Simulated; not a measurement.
# A hypothetical structure for TiRuSe2S2

Starting from a made-up structure for TiRuSe2S2, the aim is the relaxed cell, its shortest contacts and, where a second run follows, its electronic structure.

Program: an electronic-structure code. Level of theory: DFT, PBEsol, plane-wave PAW, files of the set soft_1, scalar-relativistic, no spin, cell and ions relaxed at zero pressure; PAW set soft_1. Results are calculated unless marked as measured.

**1. The starting structure**

It takes space group P2/m (No. 10, monoclinic). The conventional cell has a = 5.850 Å, b = 3.582 Å, c = 5.967 Å, α = 90.00°, β = 90.74°, γ = 90.00°. Nearest to Ru lie 2 S at 2.40 Å and 4 Se at 2.54 Å. Se has 1 Ti at 2.51 Å and 2 Ru at 2.54 Å nearest. Ti has 4 S at 2.50 Å and 2 Se at 2.51 Å nearest. Nearest to S lie 1 Ru at 2.40 Å and 2 Ti at 2.50 Å. Farther neighbours and most contacts between anions are not listed.

**2. Relaxing cell and atoms**

The guess takes its coordinates from another compound and its volume from a rule, so the cell and any free coordinates are relaxed together.

Input file input.yaml:

```yaml
crystal:
  lattice:
    - [5.85, 0.0, 0.0]
    - [0.0, 3.582, 0.0]
    - [-0.077064267, 0.0, 5.966502334]
  atoms:
    - { symbol: Ru, position: [0.0, 0.5, 0.5] }
    - { symbol: Se, position: [0.7428, 0.0, 0.3325] }
    - { symbol: Se, position: [0.2572, 0.0, 0.6675] }
    - { symbol: Ti, position: [0.0, 0.0, 0.0] }
    - { symbol: S, position: [0.7604, 0.5, 0.824] }
    - { symbol: S, position: [0.2396, 0.5, 0.176] }
kpoints:
  mp_grid: { grid: [5, 8, 5] }
scf:
  occupations: { method: fermi_dirac, width: 0.05 }
hamiltonian:
  xc: pbesol
  pseudopotentials: { kind: paw, paw: { folder: soft_1 }, xc_functional: pbe }
relax:
  f_tol: 0.015
  max_steps: 70
  cell: {}
output:
  forces: true
  stress: true
```

On the command line:

```console
$ dft run input.yaml --threads 4 --pin off --max-ram 10240MiB --backend cpu --events-out ev --progress --plain --runs-dir out
```

Numbers of over 12 decimals in the logs are rounded to 6 here.

Log:

```text
Engine: dft, aarch64-unknown-linux-gnu
Pseudopotentials: kind: paw
Pseudopotential: Ru, paw, valence charge 16, recommended cutoff 420 eV (normal), soft_1/Ru.paw
Pseudopotential: Se, paw, valence charge 16, recommended cutoff 420 eV (normal), soft_1/Se.paw
Pseudopotential: Ti, paw, valence charge 12, recommended cutoff 420 eV (normal), soft_1/Ti.paw
Pseudopotential: S, paw, valence charge 6, recommended cutoff 420 eV (normal), soft_1/S.paw
Functional definition: PBEsol
  exchange = pbesol_x
  correlation = pbesol_c
Crystal: 6 atoms, lattice volume = 125.026 Å³
Basis set: ecut = 420 eV, 2439 PW (Γ), exchange–correlation on 80×48×80 points (8 copies of the dense FFT grid, shifted against one another)
Bands: 44, of which v1, the nominal top of the filled ones, is band 36 counted from 1 (35 counted from 0)
Symmetry: 4 space group operations
Space group: P2/m (ITA 10), of the structure as read, at distance tolerance 5.0e-5 Å
k-points: 65 of 200
Non-local potential: Ru, projectors of the file, l = 0: 3, l = 1: 2, l = 2: 2, l = 3: 1
Non-local potential: Se, projectors of the file, l = 0: 2, l = 1: 2, l = 2: 3, l = 3: 1
Non-local potential: Ti, projectors of the file, l = 0: 3, l = 1: 2, l = 2: 3, l = 3: 1
Non-local potential: S, projectors of the file, l = 0: 2, l = 1: 2, l = 2: 1
PAW form: soft (Blöchl's): semilocal exchange-correlation on the pseudo side does not see the compensation charge
PAW frozen core: Ru, regenerated for the run's functional, and the local potential with it (the file was generated under x = pbe(κ = 0.804, μ = 0.219515), c = pbe(β = 0.066725))
PAW frozen core: Se, regenerated for the run's functional, and the local potential with it (the file was generated under x = pbe(κ = 0.804, μ = 0.219515), c = pbe(β = 0.066725))
PAW frozen core: Ti, regenerated for the run's functional, and the local potential with it (the file was generated under x = pbe(κ = 0.804, μ = 0.219515), c = pbe(β = 0.066725))
PAW frozen core: S, regenerated for the run's functional, and the local potential with it (the file was generated under x = pbe(κ = 0.804, μ = 0.219515), c = pbe(β = 0.066725))
PAW one-centre angular grid: Ru, 590 points (default); XC on 64 Gauss nodes
PAW one-centre angular grid: Se, 590 points (default); XC on 64 Gauss nodes
PAW one-centre angular grid: Ti, 590 points (default); XC on 64 Gauss nodes
PAW one-centre angular grid: S, 110 points (default); XC on 64 Gauss nodes
Initial density: superposition of atomic densities (chi_scale 0.1, normalization cell, long waves kept (reshape's long-wave potential 0.05 eV rms))
Initial wavefunctions: pseudopotential atomic-orbital guess
Functional: x = pbesol(κ = 0.804, μ = 0.123457), c = pbesol(β = 0.046)
SCF iter   1: F=—  HF=-20922.769475 eV  |F-HF|=—  |Δ(HF+E_count)|=         —  Δρ=2.72e-1  dr2=2.34e2  ethr=3.10e-3  ⟨swp⟩=7.6  Hψ=11434  notcnv=0
preconditioner: auto → LDOS  [metal: Δε(μ)=0.029 eV  Ē_g=6.556 eV  σ=0.050 eV  W_gap=0.14  n_scr=38 (ndim 8)  ℏωp=19.9 eV  f_vac=0.011  D(μ)=4.02/eV (n_scr^D=38)  β→1.0]
SCF iter   2: F=—  HF=-20920.267969 eV  |F-HF|=—  |Δ(HF+E_count)|=    2.50e0  Δρ=1.51e-1  dr2=4.73e1  ethr=3.10e-3  ⟨swp⟩=4.1  Hψ=7958  notcnv=0  defer=24
SCF iter   3: F=—  HF=-20918.497608 eV  |F-HF|=—  |Δ(HF+E_count)|=    1.77e0  Δρ=1.09e-1  dr2=3.11e1  ethr=3.10e-3  ⟨swp⟩=4.2  Hψ=6992  notcnv=0  defer=133
SCF iter   4: F=—  HF=-20914.727394 eV  |F-HF|=—  |Δ(HF+E_count)|=    3.77e0  Δρ=6.98e-2  dr2=1.22e1  ethr=3.10e-3  ⟨swp⟩=3.9  Hψ=5947  notcnv=0  defer=146
SCF iter   5: F=—  HF=-20912.862717 eV  |F-HF|=—  |Δ(HF+E_count)|=    1.86e0  Δρ=1.80e-2  dr2=7.12e-1  ethr=3.10e-3  ⟨swp⟩=4.1  Hψ=6696  notcnv=0  defer=133
SCF iter   6: F=—  HF=-20912.838099 eV  |F-HF|=—  |Δ(HF+E_count)|=   2.46e-2  Δρ=1.43e-2  dr2=4.81e-1  ethr=9.89e-4  ⟨swp⟩=4.3  Hψ=4596  notcnv=0  defer=108
SCF iter   7: F=—  HF=-20912.804746 eV  |F-HF|=—  |Δ(HF+E_count)|=   3.34e-2  Δρ=8.18e-3  dr2=1.73e-1  ethr=6.69e-4  ⟨swp⟩=2.3  Hψ=3317  notcnv=0  defer=97
SCF iter   8: F=—  HF=-20912.789460 eV  |F-HF|=—  |Δ(HF+E_count)|=   1.53e-2  Δρ=2.59e-3  dr2=1.72e-2  ethr=2.40e-4  ⟨swp⟩=2.4  Hψ=3430  notcnv=0  defer=95
SCF iter   9: F=—  HF=-20912.787852 eV  |F-HF|=—  |Δ(HF+E_count)|=   1.61e-3  Δρ=1.60e-4  dr2=8.85e-5  ethr=2.40e-5  ⟨swp⟩=2.5  Hψ=3843  notcnv=0  defer=73
SCF iter  10: F=—  HF=-20912.787992 eV  |F-HF|=—  |Δ(HF+E_count)|=   1.40e-4  Δρ=1.34e-4  dr2=5.05e-5  ethr=1.23e-7  ⟨swp⟩=3.0  Hψ=5041  notcnv=0  defer=70
SCF iter  11: F=—  HF=-20912.787988 eV  |F-HF|=—  |Δ(HF+E_count)|=   3.66e-6  Δρ=7.01e-5  dr2=1.14e-5  ethr=7.02e-8  ⟨swp⟩=1.1  Hψ=2798  notcnv=0  defer=70
SCF iter  12: F=—  HF=-20912.787987 eV  |F-HF|=—  |Δ(HF+E_count)|=   1.09e-6  Δρ=2.58e-5  dr2=1.54e-6  ethr=1.59e-8  ⟨swp⟩=1.5  Hψ=2846  notcnv=0  defer=70
SCF iter  13: F=-20912.787987 eV  HF=-20912.787987 eV  |F-HF|=9.47e-9  |Δ(HF+E_count)|=   1.46e-7  Δρ=2.35e-6  dr2=1.11e-8  ethr=1.39e-10  ⟨swp⟩=4.0  Hψ=11633  notcnv=0
SCF 1 converged in 13 iterations: F = -20912.787987 eV  dr2 = 1.11e-8
  greatest PAW one-centre occupation: 1.000 electrons in one spin orbital (limit 2), on the Se atom at site 2 (counted from 0), in its partial waves of l = 2
relax step   1: F+E_penalty+E_count = -20912.78798688 eV  Δ(F+E_penalty+E_count) = +0.000e0 eV  max|allowed force component| = 5.056e-1 eV/Å  Δτ_max = 0.0000 Å  P = -7.411 GPa  Ω = 125.026 Å³  (13 SCF iters, dr2 threshold 1.00e-7 eV, accepted)
Crystal: 6 atoms, lattice volume = 114.049 Å³
Basis set: ecut = 420 eV, 2207 PW (Γ), exchange–correlation on 80×48×80 points (8 copies of the dense FFT grid, shifted against one another)
Initial density: handed on by an earlier stage of this run
Initial wavefunctions: those handed on with the density
iter 1 solved again at ethr=1.85e-3 eV; its pass at ethr=3.10e-3 eV (dr2=1.33e0 eV) is discarded
SCF iter   1: F=—  HF=-20913.340505 eV  |F-HF|=—  |Δ(HF+E_count)|=         —  Δρ=1.97e-2  dr2=1.34e0  ethr=1.85e-3  ⟨swp⟩=1.1  Hψ=14349  notcnv=0
preconditioner: auto → LDOS  [metal: Δε(μ)=0.009 eV  Ē_g=7.171 eV  σ=0.050 eV  W_gap=0.04  n_scr=38 (ndim 8)  ℏωp=20.9 eV  f_vac=0.013  D(μ)=4.40/eV (n_scr^D=38)  β→1.0]
SCF iter   2: F=—  HF=-20913.321262 eV  |F-HF|=—  |Δ(HF+E_count)|=   1.92e-2  Δρ=1.69e-2  dr2=8.40e-1  ethr=1.85e-3  ⟨swp⟩=3.0  Hψ=4712  notcnv=0
SCF iter   3: F=—  HF=-20913.203776 eV  |F-HF|=—  |Δ(HF+E_count)|=   1.17e-1  Δρ=2.73e-3  dr2=1.42e-2  ethr=1.17e-3  ⟨swp⟩=2.8  Hψ=4058  notcnv=0  defer=48
SCF iter   4: F=—  HF=-20913.203435 eV  |F-HF|=—  |Δ(HF+E_count)|=   3.40e-4  Δρ=1.34e-3  dr2=3.21e-3  ethr=1.97e-5  ⟨swp⟩=2.1  Hψ=4759  notcnv=0  defer=67
[...]
iter 1 solved again at ethr=7.77e-4 eV; its pass at ethr=3.10e-3 eV (dr2=5.59e-1 eV) is discarded
SCF iter   1: F=—  HF=-20913.314602 eV  |F-HF|=—  |Δ(HF+E_count)|=         —  Δρ=1.36e-2  dr2=5.64e-1  ethr=7.77e-4  ⟨swp⟩=1.2  Hψ=13253  notcnv=0
preconditioner: auto → Kerker (q_TF=auto, 2.551 Å⁻¹)  [metal: Δε(μ)=0.027 eV  Ē_g=7.397 eV  σ=0.050 eV  W_gap=0.13  n_scr=36 (ndim 8)  ℏωp=21.5 eV  f_vac=0.005  D(μ)=4.10/eV (n_scr^D=38)]
SCF iter   2: F=—  HF=-20913.274758 eV  |F-HF|=—  |Δ(HF+E_count)|=   3.98e-2  Δρ=7.81e-3  dr2=2.24e-1  ethr=7.77e-4  ⟨swp⟩=2.0  Hψ=3323  notcnv=0
SCF iter   3: F=—  HF=-20913.249916 eV  |F-HF|=—  |Δ(HF+E_count)|=   2.48e-2  Δρ=1.48e-3  dr2=6.50e-3  ethr=3.11e-4  ⟨swp⟩=3.8  Hψ=5657  notcnv=0
SCF iter   4: F=—  HF=-20913.246961 eV  |F-HF|=—  |Δ(HF+E_count)|=   2.96e-3  Δρ=9.82e-4  dr2=1.90e-3  ethr=9.03e-6  ⟨swp⟩=2.0  Hψ=4985  notcnv=0
SCF iter   5: F=—  HF=-20913.246700 eV  |F-HF|=—  |Δ(HF+E_count)|=   2.60e-4  Δρ=3.13e-4  dr2=2.27e-4  ethr=2.63e-6  ⟨swp⟩=2.8  Hψ=4981  notcnv=0
SCF iter   6: F=—  HF=-20913.246691 eV  |F-HF|=—  |Δ(HF+E_count)|=   9.45e-6  Δρ=1.27e-4  dr2=4.08e-5  ethr=3.16e-7  ⟨swp⟩=2.0  Hψ=4771  notcnv=0
SCF iter   7: F=—  HF=-20913.246689 eV  |F-HF|=—  |Δ(HF+E_count)|=   1.29e-6  Δρ=3.61e-5  dr2=1.53e-6  ethr=5.67e-8  ⟨swp⟩=2.0  Hψ=4112  notcnv=0
SCF iter   8: F=-20913.246690 eV  HF=-20913.246690 eV  |F-HF|=1.24e-7  |Δ(HF+E_count)|=   2.70e-7  Δρ=1.25e-5  dr2=2.32e-7  ethr=8.33e-10  ⟨swp⟩=5.1  Hψ=11765  notcnv=0
SCF 3 converged in 8 iterations: F = -20913.246690 eV  dr2 = 2.32e-7
relax step   3: F+E_penalty+E_count = -20913.24668964 eV  Δ(F+E_penalty+E_count) = -4.369e-2 eV  max|allowed force component| = 5.379e-2 eV/Å  Δτ_max = 0.0811 Å  P = +0.810 GPa  Ω = 107.643 Å³  energy of the carried Pulay correction = +5.180e-3 eV  (8 SCF iters, dr2 threshold 6.00e-7 eV, accepted)
[...]
relax step   4: F+E_penalty+E_count = -20913.25330395 eV  Δ(F+E_penalty+E_count) = -6.614e-3 eV  max|allowed force component| = 2.436e-2 eV/Å  Δτ_max = 0.0263 Å  P = +0.059 GPa  Ω = 109.844 Å³  energy of the carried Pulay correction = +4.481e-3 eV  (7 SCF iters, dr2 threshold 6.00e-7 eV, accepted)
[...]
relax step   5: F+E_penalty+E_count = -20913.25435814 eV  Δ(F+E_penalty+E_count) = -1.054e-3 eV  max|allowed force component| = 2.339e-2 eV/Å  Δτ_max = 0.0140 Å  P = -0.142 GPa  Ω = 110.311 Å³  energy of the carried Pulay correction = +4.335e-3 eV  (6 SCF iters, dr2 threshold 4.13e-7 eV, accepted)
[...]
relax step   6: F+E_penalty+E_count = -20913.25504012 eV  Δ(F+E_penalty+E_count) = -6.820e-4 eV  max|allowed force component| = 8.896e-3 eV/Å  Δτ_max = 0.0058 Å  P = -0.039 GPa  Ω = 110.508 Å³  energy of the carried Pulay correction = +4.273e-3 eV  (6 SCF iters, dr2 threshold 4.95e-7 eV, accepted)
[...]
relax step   7: F+E_penalty+E_count = -20913.25525450 eV  Δ(F+E_penalty+E_count) = -2.144e-4 eV  max|allowed force component| = 7.024e-3 eV/Å  Δτ_max = 0.0062 Å  P = -0.022 GPa  Ω = 110.665 Å³  energy of the carried Pulay correction = +4.224e-3 eV  (5 SCF iters, dr2 threshold 1.25e-7 eV, accepted)
[...]
relax step   8: F+E_penalty+E_count = -20913.25527361 eV  Δ(F+E_penalty+E_count) = -1.912e-5 eV  max|allowed force component| = 1.832e-3 eV/Å  Δτ_max = 0.0010 Å  P = +0.002 GPa  Ω = 110.660 Å³  energy of the carried Pulay correction = +4.226e-3 eV  (5 SCF iters, dr2 threshold 8.19e-9 eV, accepted)
Initial wavefunctions: pseudopotential atomic-orbital guess (no wavefunctions were taken with the density)
iter 1 solved again at ethr=1.10e-6 eV; its pass at ethr=3.10e-3 eV (dr2=7.93e-4 eV) is discarded
SCF iter   1: F=—  HF=-20913.251701 eV  |F-HF|=—  |Δ(HF+E_count)|=         —  Δρ=1.65e-4  dr2=3.40e-6  ethr=1.10e-6  ⟨swp⟩=3.7  Hψ=18553  notcnv=0
SCF iter   2: F=—  HF=-20913.251769 eV  |F-HF|=—  |Δ(HF+E_count)|=   6.78e-5  Δρ=3.86e-5  dr2=2.48e-6  ethr=4.72e-9  ⟨swp⟩=2.7  Hψ=5479  notcnv=0
SCF iter   3: F=—  HF=-20913.251768 eV  |F-HF|=—  |Δ(HF+E_count)|=   6.10e-7  Δρ=2.39e-5  dr2=8.30e-7  ethr=3.44e-9  ⟨swp⟩=2.0  Hψ=5153  notcnv=0
SCF iter   4: F=—  HF=-20913.251768 eV  |F-HF|=—  |Δ(HF+E_count)|=   1.33e-7  Δρ=5.36e-6  dr2=3.97e-8  ethr=1.15e-9  ⟨swp⟩=2.2  Hψ=4884  notcnv=0
SCF iter   5: F=—  HF=-20913.251768 eV  |F-HF|=—  |Δ(HF+E_count)|=   1.40e-8  Δρ=2.25e-6  dr2=7.95e-9  ethr=5.51e-11  ⟨swp⟩=2.0  Hψ=5074  notcnv=0
SCF iter   6: F=—  HF=-20913.251768 eV  |F-HF|=—  |Δ(HF+E_count)|=  6.18e-10  Δρ=8.96e-7  dr2=1.06e-9  ethr=1.10e-11  ⟨swp⟩=2.8  Hψ=5110  notcnv=0
SCF iter   7: F=-20913.251768 eV  HF=-20913.251768 eV  |F-HF|=4.00e-11  |Δ(HF+E_count)|=  2.07e-10  Δρ=2.01e-7  dr2=5.02e-11  ethr=1.00e-12  ⟨swp⟩=4.0  Hψ=12499  notcnv=0
SCF 9 converged in 7 iterations: F = -20913.251768 eV  dr2 = 5.02e-11
relax step   9: F+E_penalty+E_count = -20913.25176796 eV  Δ(F+E_penalty+E_count) = +3.506e-3 eV  max|allowed force component| = 2.832e-3 eV/Å  Δτ_max = 0.0000 Å  P = -0.002 GPa  Ω = 110.660 Å³  stress off target by 1.66e-2 GPa  SCF on the basis re-selected at this cell (its energy is not comparable with the rows above)  (7 SCF iters)
basis re-selected at this cell: Δ(F+E_penalty+E_count) = +3.506e-3 eV, ΔP = -0.004 GPa vs the last step (what re-selecting the basis moved, of the pressure what is left beyond the Pulay correction that the steps carried, after the strain that the cell walked since its last selection, with what the two solves' SCF thresholds leave and, on support functions, any second-order correction that the steps lacked; it is no m [...]
SCF converged after 7 iterations
Free energy (F): -20913.251768 eV
Harris-Foulkes:  -20913.251768 eV  (|F-HF|=4.00e-11)
Internal energy: -20913.220917 eV  (E = F + TS)
E sigma→0 (E₀):  -20913.236343 eV
Entropy (-TS):   -0.030851 eV (-5.142 meV/atom)
Fermi energy:    10.752296 eV
--- Per-component energies (eV) ---
  E_band       = -1091.080383
  E_kinetic    = 1174.898600
  E_local      = -9184.773733  (includes V_loc(G=0)·N_el)
  E_nonlocal   = -157.756136
  E_hartree    = 4321.143848
  E_xc         = -630.300564
  E_vxc        = -706.443986  (∫ρ·V_xc dr)
  E_paw        = -9815.143492  (= ΣΔE_a)
  E_vpaw       = -859.292408  (= ΣTr[D̂ρ^β])
  E_aug_tail   = -0.000179  (compensation charges beyond the density's cutoff)
  E_ewald      = -6623.822745
  E_core_change = 2.533484  (= ΣΔE_core)
  E_smearing   = -0.030851  (= −TS)
  E_closure    = -0.000000  (closes the sum)
  Σ components = -20913.251768   (vs F -20913.251768, Δ=0.00e0)
--- Forces (eV/Å), atoms counted from 1 ---
  atom   1  Ru     0.00000000     0.00000000     0.00000000
  atom   2  Se    -0.00283228    -0.00000000    -0.00037737
  atom   3  Se     0.00283228     0.00000000     0.00037737
  atom   4  Ti     0.00000000     0.00000000     0.00000000
  atom   5  S     -0.00015343    -0.00000000     0.00230885
  atom   6  S      0.00015343     0.00000000    -0.00230885
  max |Σ_I F_I| component: 4.61e-19 eV/Å
--- Stress (GPa, compression-positive) ---
        0.012212      -0.000000      -0.010376
       -0.000000      -0.009892      -0.000000
       -0.010376      -0.000000      -0.008168
  P = ⅓ Tr σ = -0.0019 GPa (-0.019 kbar)
--- Relaxed structure (8 steps of the walk, 8 accepted, 1 SCFs on fresh bases) ---
  F+E_penalty+E_count = -20913.25176796 eV   max|allowed force component| = 2.832e-3 eV/Å   (the final SCF, on the basis selected at the relaxed cell)
  cell:  # Å, volume = 110.6595 Å³
    - [5.869834, -1.8338988354481135e-17, -0.082591]
    - [-1.1229103638589984e-17, 3.394679, -5.490126455508211e-17]
    - [-0.161562, -9.120691246970238e-17, 5.555743]
  atoms:
    - { symbol: Ru, position: [0.0, 0.500000, 0.500000] }
    - { symbol: Se, position: [0.728171, 2.1408894912668095e-19, 0.333079] }
    - { symbol: Se, position: [0.271829, -2.1408894912668403e-19, 0.666921] }
    - { symbol: Ti, position: [0, 0, 0] }
    - { symbol: S, position: [0.753077, 0.500000, 0.827903] }
    - { symbol: S, position: [0.246923, 0.500000, 0.172097] }
```

Run time: 47 s. Hardware: 4 threads of Arm Neoverse V1, shared host; peak memory 0.67 GiB; 3 min of CPU time.

Relaxation path:

```
step  energy less that of the first step (eV)  largest force component (eV/Å)  pressure (GPa)  volume (Å³)
   1                                   0.0000                          0.5056           -7.41       125.03
   2                                  -0.4150                          0.2195           -1.30       114.05
   3                                  -0.4587                          0.0538            0.81       107.64
   4                                  -0.4653                          0.0244            0.06       109.84
   5                                  -0.4664                          0.0234           -0.14       110.31
   6                                  -0.4671                          0.0089           -0.04       110.51
   7                                  -0.4673                          0.0070           -0.02       110.67
   8                                  -0.4673                          0.0018            0.00       110.66
  9*                                  -0.4638                          0.0028            0.00       110.66
```

Relaxation steps marked * repeat the geometry before them on a plane-wave basis chosen anew for their cell, so energy and pressure can jump there.

The run keeps the 4 symmetry operations that it works with, so distortions that break them were not tested.

```
     cell as run  before  after   change
           a (Å)   5.850  5.870   +0.3 %
           b (Å)   3.582  3.395   -5.2 %
           c (Å)   5.967  5.558   -6.9 %
           β (°)   90.74  92.47   +1.9 %
volume (Å³/atom)   20.84  18.44  -11.5 %
```

The atoms that moved most (Å, as changes of fractional coordinates times the final cell):

```
atom      dx     dy      dz  length
 Se2  -0.086  0.000   0.004   0.086
 Se3   0.086  0.000  -0.004   0.086
  S5  -0.044  0.000   0.022   0.049
  S6   0.044  0.000  -0.022   0.049
```

The relaxed structure:

```
Ru Se Ti S
1.0
     5.86983    0.00000   -0.08259
     0.00000    3.39468    0.00000
    -0.16156    0.00000    5.55574
Ru Se Ti S
1 2 1 2
Direct
  0.00000 0.50000 0.50000
  0.72817 0.00000 0.33308
  0.27183 0.00000 0.66692
  0.00000 0.00000 0.00000
  0.75308 0.50000 0.82790
  0.24692 0.50000 0.17210
```

Numbers from this step:

```
free energy             : -20913.2518 eV
energy at zero smearing : -20913.2363 eV
smearing term TS        : 0.03085 eV
Fermi energy            : 10.75 eV
electrons               : 72
symmetry operations     : 4
pressure                : -0.001950 GPa
```

Shortest distances by pair of elements, guess and relaxed (not always the same contact):

```
 pair  guess (Å)  relaxed (Å)
 Ru–S      2.403        2.377
 S–Ti      2.497        2.404
Ru–Se      2.536        2.482
Se–Ti      2.505        2.496
 S–Se      3.437        3.230
```

The relaxation ends with a largest force component of 0.0028 eV/Å and a pressure of 0.00 GPa.

**3. Summary of results**

| Quantity | Value |
| --- | --- |
| space group, relaxed | P2/m |
| conventional cell | a = 5.558, b = 3.395, c = 5.870 Å; α = 90.0°, β = 92.5°, γ = 90.0° |
| volume per atom | 18.44 Å³ (guess 20.84) |

**Reading.** TiRuSe2S2 relaxes to P2/m with a = 5.558, b = 3.395 and c = 5.870 Å. The guessed volume was 13 % too large. The space group P2/m was held in the relaxation, so the end point is a stationary structure within it and may be a saddle against distortions or other arrangements. Mesh and cutoff weren't tested. No dispersion term is used, so weakly bound directions may come out too long. The runs have no spin, and magnetism wasn't tested. Nothing here tests whether the compound is stable against decomposition.

[Logs are printed without paths, hosts, clocks, repeated set-up lines and the standing remarks that a program may print on its own settings, such as how far it seeks lower states.]

[Hosts, paths, dates, database ids (printed as entryN), source tags and the programs' standing remarks are cut or masked in the printed files.]
